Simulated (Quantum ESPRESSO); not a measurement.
# Strain and the band edges of CsH (invented, zincblende type), part 2 of 3

Wanted: volume and shear deformation potentials of CsH (invented, zincblende type), with elastic constants from the same runs. The cell was relaxed beforehand at this level; its volume lies 15.6 % over that of the starting entry.

Quantum ESPRESSO 7.5; DFT PBE, scalar-relativistic, plane waves, GBRV ultrasoft pseudopotentials.

So far. Step 6 (Ground state of the strained cell: uniform, -1 %): The run ends at a pressure of 0.21 GPa. Step 8 (Ground state of the strained cell: along z, +1 %): The run ends at a pressure of -0.06 GPa.

### Step 9. Strained cell: along z, +1 %

Input file bands.in:

```
&control
  verbosity = 'high'
   calculation = 'bands'
   prefix = 'x'
   outdir = './tmp'
   pseudo_dir = './pseudo'
/
&system
  nbnd = 11
   ibrav = 0
   nat = 2
   ntyp = 2
   ecutwfc = 40.0
   ecutrho = 240.0
   occupations = 'fixed'
/
&electrons
  diago_full_acc = .true.
  diago_thr_init = 1.0d-9
   conv_thr = 1.0d-10
   mixing_beta = 0.7
   electron_maxstep = 100
/
ATOMIC_SPECIES
 Cs    132.9055  Cs.upf
 H       1.0080  H.upf
CELL_PARAMETERS angstrom
     0.000000000    3.497397160    3.532371132
     3.497397160    0.000000000    3.532371132
     3.497397160    3.497397160    0.000000000
ATOMIC_POSITIONS crystal
 Cs     0.000000000   0.000000000   0.000000000
 H      0.250000000   0.250000000   0.250000000
K_POINTS crystal
 6
   0.000000000  0.500000000  0.500000000 1
   0.500000000  0.000000000  0.500000000 1
   0.500000000  0.500000000  0.000000000 1
  -0.250000000  0.500000000  0.250000000 1
   0.500000000 -0.250000000  0.250000000 1
  -0.250000000  0.250000000  0.500000000 1
```

Run with:

```
$ OMP_NUM_THREADS=1 mpirun -n 4 pw.x -nk 4 -in bands.in > bands.out
```

Log:

```text
[banner, memory and clock lines left out]
Program PWSCF v.7.5

     Atomic positions and unit cell read from directory:
     ./tmp/x.save/

     Message from routine setup:
     using ibrav=0 with symmetry is DISCOURAGED, use correct ibrav instead

     G-vector sticks info

     bravais-lattice index     =            0
     lattice parameter (alat)  =       9.3936  a.u.
     unit-cell volume          =     583.1534 (a.u.)^3
     number of atoms/cell      =            2
     number of atomic types    =            2
     number of electrons       =        10.00
[...]
8.8579   9.0605   9.3123

          k = 0.0000 0.0000 0.7036 (  2482 PWs)   bands (ev):

   -19.7322  -6.8093  -6.5627  -6.5627   1.3466   4.2472   5.6753   8.8789
     8.8789   9.0686   9.3445

          k = 0.7107-0.3553 0.0000 (  2490 PWs)   bands (ev):

   -19.7316  -6.7159  -6.6633  -6.5722   1.3768   4.9218   5.6222   6.4945
     9.1171   9.2757   9.3026

     [... levels at further points cut ...]
          k = 0.7107 0.0000-0.3518 (  2488 PWs)   bands (ev):

   -19.7312  -6.7206  -6.6687  -6.5666   1.3740   4.9049   5.6299   6.4713
     9.0894   9.2814   9.3253

     XML data file, pseudopotentials, collected wavefunctions
```

Run time: 1.9 s. Hardware: 4 MPI ranks of Arm Neoverse V1, shared host; peak memory 0.24 GiB; 7.3 s of CPU time.

From the highest filled level of the list; bands 1 to 5 are filled. Levels at the listed points:

```
   k1     k2    k3  band 3 (eV)  band 4 (eV)  band 5 (eV)  band 6 (eV)  band 7 (eV)  band 8 (eV)
    0    0.5   0.5       -7.949       -7.939      -0.0394        2.883        4.328        7.445
  0.5      0   0.5       -7.949       -7.939      -0.0394        2.883        4.328        7.445
  0.5    0.5     0       -7.939       -7.939      -0.0302         2.87        4.298        7.502
-0.25    0.5  0.25        -8.04       -7.949            0        3.545        4.245        5.118
  0.5  -0.25  0.25        -8.04       -7.949            0        3.545        4.245        5.118
-0.25   0.25   0.5       -8.045       -7.943      -0.0028        3.528        4.253        5.095
```

### Step 10. Ground state of the strained cell: along z, -1 %

The same strain reversed: the difference of the two runs gives the linear term.

The cell differs from the one that the last finished run ended in (a 4.971 → 4.921 Å, b 4.971 → 4.921 Å, α 60.2 → 59.8°, β 60.2 → 59.8°, γ 59.7 → 60.3°).

Input file scf.in:

```
&control
   calculation = 'scf'
   prefix = 'x'
   outdir = './tmp'
   pseudo_dir = './pseudo'
   tprnfor = .true.
   tstress = .true.
/
&system
   ibrav = 0
   nat = 2
   ntyp = 2
   ecutwfc = 40.0
   ecutrho = 240.0
   occupations = 'fixed'
   nbnd = 7
/
&electrons
   conv_thr = 1.0d-10
   mixing_beta = 0.7
   electron_maxstep = 100
/
ATOMIC_SPECIES
 Cs    132.9055  Cs.upf
 H       1.0080  H.upf
CELL_PARAMETERS angstrom
     0.000000000    3.497397160    3.462423188
     3.497397160    0.000000000    3.462423188
     3.497397160    3.497397160    0.000000000
ATOMIC_POSITIONS crystal
 Cs     0.000000000   0.000000000   0.000000000
 H      0.250000000   0.250000000   0.250000000
K_POINTS automatic
 4 4 4 0 0 0
```

Run with:

```
$ OMP_NUM_THREADS=1 mpirun -n 4 pw.x -nk 4 -in scf.in > scf.out
```

Log:

```text
[banner, memory and clock lines left out]
Program PWSCF v.7.5

     Message from routine setup:
     using ibrav=0 with symmetry is DISCOURAGED, use correct ibrav instead

     G-vector sticks info

     bravais-lattice index     =            0
     lattice parameter (alat)  =       9.3001  a.u.
     unit-cell volume          =     571.6058 (a.u.)^3
     number of atoms/cell      =            2
     number of atomic types    =            2
     number of electrons       =        10.00
[...]
atom    2 type  2   force =     0.00000000   -0.00000000    0.00000000

     Total force =     0.000000     Total SCF correction =     0.000000

     Computing stress (Cartesian axis) and pressure

          total   stress  (Ry/bohr**3)                   (kbar)     P=        0.67
   0.00000430   0.00000000  -0.00000000            0.63        0.00       -0.00
   0.00000000   0.00000430  -0.00000000            0.00        0.63       -0.00
  -0.00000000  -0.00000000   0.00000504           -0.00       -0.00        0.74

     XML data file, charge density, pseudopotentials, collected wavefunctions
[key lines of the parts left out:]
!    total energy              =     -64.24762403 Ry
convergence has been achieved in   9 iterations
```

Wall time 3.3 s (4 MPI ranks); peak memory 0.24 GiB; 13 s of CPU time.

The run ends at a pressure of 0.07 GPa.

### Step 11. Strained cell: along z, -1 %

Changes to bands.in since step 9:

```diff
@@ -27,4 +27,4 @@
 CELL_PARAMETERS angstrom
-     0.000000000    3.497397160    3.532371132
-     3.497397160    0.000000000    3.532371132
+     0.000000000    3.497397160    3.462423188
+     3.497397160    0.000000000    3.462423188
      3.497397160    3.497397160    0.000000000
```

Run with:

```
$ OMP_NUM_THREADS=1 mpirun -n 4 pw.x -nk 4 -in bands.in > bands.out
```

Log:

```text
[banner, memory and clock lines left out]
Program PWSCF v.7.5

     Atomic positions and unit cell read from directory:
     ./tmp/x.save/

     Message from routine setup:
     using ibrav=0 with symmetry is DISCOURAGED, use correct ibrav instead

     G-vector sticks info

     bravais-lattice index     =            0
     lattice parameter (alat)  =       9.3001  a.u.
     unit-cell volume          =     571.6058 (a.u.)^3
     number of atoms/cell      =            2
     number of atomic types    =            2
     number of electrons       =        10.00
[...]
9.0651   9.2414   9.5031

          k = 0.0000 0.0000 0.7107 (  2450 PWs)   bands (ev):

   -19.6000  -6.7011  -6.4409  -6.4409   1.4341   4.3567   5.8495   9.0090
     9.0090   9.2414   9.5218

          k = 0.7036-0.3518 0.0000 (  2454 PWs)   bands (ev):

   -19.6005  -6.6024  -6.5459  -6.4413   1.4804   5.0155   5.7533   6.6229
     9.2832   9.4744   9.4927

     [... levels at further points cut ...]
          k = 0.7036 0.0000-0.3553 (  2436 PWs)   bands (ev):

   -19.6011  -6.5976  -6.5404  -6.4470   1.4836   5.0333   5.7454   6.6482
     9.3126   9.4429   9.4949

     XML data file, pseudopotentials, collected wavefunctions
```

It took 1.9 s on 4 MPI ranks; peak memory 0.24 GiB.

From the highest filled level of the list; bands 1 to 5 are filled. Levels at the listed points:

```
   k1     k2    k3  band 3 (eV)  band 4 (eV)  band 5 (eV)  band 6 (eV)  band 7 (eV)  band 8 (eV)
    0    0.5   0.5       -7.925       -7.915      -0.0391        2.861        4.335        7.545
  0.5      0   0.5       -7.925       -7.915      -0.0391        2.861        4.335        7.545
  0.5    0.5     0       -7.925       -7.925      -0.0495        2.873        4.366        7.525
-0.25    0.5  0.25        -8.03       -7.925      -0.0032        3.532         4.27        5.139
  0.5  -0.25  0.25        -8.03       -7.925      -0.0032        3.532         4.27        5.139
-0.25   0.25   0.5       -8.024       -7.931            0         3.55        4.262        5.165
```

### Step 12. Ground state of the strained cell: shear along [111], +1 %

A shear along [111] gives the trigonal potential and C44. The ions follow it, since the sublattices can shift against each other.

The cell differs from the one that the last finished run ended in (a 4.921 → 4.996 Å, b 4.921 → 4.996 Å, c 4.946 → 4.996 Å, α 59.8 → 58.7°, β 59.8 → 58.7°, γ 60.3 → 58.7°).

Input file relax.in:

```
&control
   calculation = 'relax'
   prefix = 'x'
   outdir = './tmp'
   pseudo_dir = './pseudo'
   tprnfor = .true.
   tstress = .true.
   forc_conv_thr = 1.5d-04
   etot_conv_thr = 1.0d-06
   nstep = 40
/
&system
   ibrav = 0
   nat = 2
   ntyp = 2
   ecutwfc = 40.0
   ecutrho = 240.0
   occupations = 'fixed'
   nbnd = 7
/
&electrons
   conv_thr = 1.0d-10
   mixing_beta = 0.7
   electron_maxstep = 100
/
&ions
/
ATOMIC_SPECIES
 Cs    132.9055  Cs.upf
 H       1.0080  H.upf
CELL_PARAMETERS angstrom
     0.069947943    3.532371132    3.532371132
     3.532371132    0.069947943    3.532371132
     3.532371132    3.532371132    0.069947943
ATOMIC_POSITIONS crystal
 Cs     0.000000000   0.000000000   0.000000000
 H      0.250000000   0.250000000   0.250000000
K_POINTS automatic
 4 4 4 0 0 0
```

Run with:

```
$ OMP_NUM_THREADS=1 mpirun -n 4 pw.x -nk 4 -in relax.in > relax.out
```

Log:

```text
[banner, memory and clock lines left out]
Program PWSCF v.7.5

     Message from routine setup:
     using ibrav=0 with symmetry is DISCOURAGED, use correct ibrav instead

     G-vector sticks info

     bravais-lattice index     =            0
     lattice parameter (alat)  =       9.4411  a.u.
     unit-cell volume          =     577.2076 (a.u.)^3
     number of atoms/cell      =            2
     number of atomic types    =            2
     number of electrons       =        10.00
[...]
Gradient error          =      2.3E-07 Ry/Bohr

     bfgs converged in  10 scf cycles and   9 bfgs steps
     (criteria: energy <  1.0E-06 Ry, force <  1.5E-04 Ry/Bohr)

     End of BFGS Geometry Optimization

     Final energy             =     -64.2475655280 Ry

     File ./tmp/x.bfgs deleted, as requested
Begin final coordinates

ATOMIC_POSITIONS (crystal)
Cs               0.0017355983        0.0017355983        0.0017355983
H                0.2482644017        0.2482644017        0.2482644017
End final coordinates

     XML data file, charge density, pseudopotentials, collected wavefunctions
[key lines of the parts left out:]
!    total energy              =     -64.24756553 Ry
convergence has been achieved in   4 iterations
```

Elapsed: 19 s, on 4 MPI ranks; peak memory 0.24 GiB.

The relaxation ends 0.3 meV an atom lower, with a largest force of 1.0e-5 eV/Å.

### Step 13. Strained cell: shear along [111], +1 %

Changes to bands.in since step 11:

```diff
@@ -27,8 +27,8 @@
 CELL_PARAMETERS angstrom
-     0.000000000    3.497397160    3.462423188
-     3.497397160    0.000000000    3.462423188
-     3.497397160    3.497397160    0.000000000
+     0.069947943    3.532371132    3.532371132
+     3.532371132    0.069947943    3.532371132
+     3.532371132    3.532371132    0.069947943
 ATOMIC_POSITIONS crystal
- Cs     0.000000000   0.000000000   0.000000000
- H      0.250000000   0.250000000   0.250000000
+ Cs     0.001735598   0.001735598   0.001735598
+ H      0.248264402   0.248264402   0.248264402
 K_POINTS crystal
```

Run with:

```
$ OMP_NUM_THREADS=1 mpirun -n 4 pw.x -nk 4 -in bands.in > bands.out
```

Log:

```text
[banner, memory and clock lines left out]
Program PWSCF v.7.5

     Atomic positions and unit cell read from directory:
     ./tmp/x.save/

     Message from routine setup:
     using ibrav=0 with symmetry is DISCOURAGED, use correct ibrav instead

     G-vector sticks info

     bravais-lattice index     =            0
     lattice parameter (alat)  =       9.4411  a.u.
     unit-cell volume          =     577.2076 (a.u.)^3
     number of atoms/cell      =            2
     number of atomic types    =            2
     number of electrons       =        10.00
[...]
9.0127   9.1470   9.3979

          k =-0.0071-0.0071 0.7144 (  2464 PWs)   bands (ev):

   -19.6672  -6.7582  -6.5075  -6.4961   1.3917   4.3039   5.7606   8.8665
     9.0127   9.1470   9.3979

          k = 0.7179-0.3643-0.0035 (  2466 PWs)   bands (ev):

   -19.6671  -6.6636  -6.6027  -6.5075   1.4295   4.9702   5.6901   6.5585
     9.1891   9.3281   9.3980

     [... levels at further points cut ...]
          k = 0.7179-0.0035-0.3643 (  2466 PWs)   bands (ev):

   -19.6671  -6.6636  -6.6027  -6.5075   1.4295   4.9702   5.6901   6.5585
     9.1891   9.3281   9.3980

     XML data file, pseudopotentials, collected wavefunctions
```

Elapsed: 2 s, on 4 MPI ranks; peak memory 0.24 GiB.

From the highest filled level of the list; bands 1 to 5 are filled. Levels at the listed points:

```
   k1     k2    k3  band 3 (eV)  band 4 (eV)  band 5 (eV)  band 6 (eV)  band 7 (eV)  band 8 (eV)
    0    0.5   0.5       -7.937       -7.926      -0.0378        2.874        4.331        7.437
  0.5      0   0.5       -7.937       -7.926      -0.0378        2.874        4.331        7.437
  0.5    0.5     0       -7.937       -7.926      -0.0378        2.874        4.331        7.437
-0.25    0.5  0.25       -8.032       -7.937            0        3.541        4.261        5.129
  0.5  -0.25  0.25       -8.032       -7.937            0        3.541        4.261        5.129
-0.25   0.25   0.5       -8.032       -7.937            0        3.541        4.261        5.129
```

### Step 14. Ground state of the strained cell: shear along [111], -1 %

The same strain reversed: the difference of the two runs gives the linear term.

The cell differs from the one that the last finished run ended in (a 4.996 → 4.897 Å, b 4.996 → 4.897 Å, c 4.996 → 4.897 Å, α 58.7 → 61.3°, β 58.7 → 61.3°, γ 58.7 → 61.3°).

Changes to relax.in since step 12:

```diff
@@ -31,5 +31,5 @@
 CELL_PARAMETERS angstrom
-     0.069947943    3.532371132    3.532371132
-     3.532371132    0.069947943    3.532371132
-     3.532371132    3.532371132    0.069947943
+    -0.069947943    3.462423188    3.462423188
+     3.462423188   -0.069947943    3.462423188
+     3.462423188    3.462423188   -0.069947943
 ATOMIC_POSITIONS crystal
```

Run with:

```
$ OMP_NUM_THREADS=1 mpirun -n 4 pw.x -nk 4 -in relax.in > relax.out
```

Log:

```text
[banner, memory and clock lines left out]
Program PWSCF v.7.5

     Message from routine setup:
     using ibrav=0 with symmetry is DISCOURAGED, use correct ibrav instead

     G-vector sticks info

     bravais-lattice index     =            0
     lattice parameter (alat)  =       9.2542  a.u.
     unit-cell volume          =     577.2053 (a.u.)^3
     number of atoms/cell      =            2
     number of atomic types    =            2
     number of electrons       =        10.00
[...]
Gradient error          =      1.0E-07 Ry/Bohr

     bfgs converged in  10 scf cycles and   9 bfgs steps
     (criteria: energy <  1.0E-06 Ry, force <  1.5E-04 Ry/Bohr)

     End of BFGS Geometry Optimization

     Final energy             =     -64.2475716628 Ry

     File ./tmp/x.bfgs deleted, as requested
Begin final coordinates

ATOMIC_POSITIONS (crystal)
Cs              -0.0019567452       -0.0019567452       -0.0019567452
H                0.2519567452        0.2519567452        0.2519567452
End final coordinates

     XML data file, charge density, pseudopotentials, collected wavefunctions
[key lines of the parts left out:]
!    total energy              =     -64.24757166 Ry
convergence has been achieved in   4 iterations
```

Run time: 17 s. Hardware: 4 MPI ranks; peak memory 0.24 GiB; 70 s of CPU time.

(Part 2 of 3 ends here.)

[Launcher and loader lines and one remark on files are left out of these logs.]

[Logs are printed without paths, hosts, clocks, repeated set-up lines and the standing remarks that a program may print on its own settings, such as how far it seeks lower states.]

[Hosts, paths, dates, database ids (printed as entryN), source tags and the programs' standing remarks are cut or masked in the printed files.]
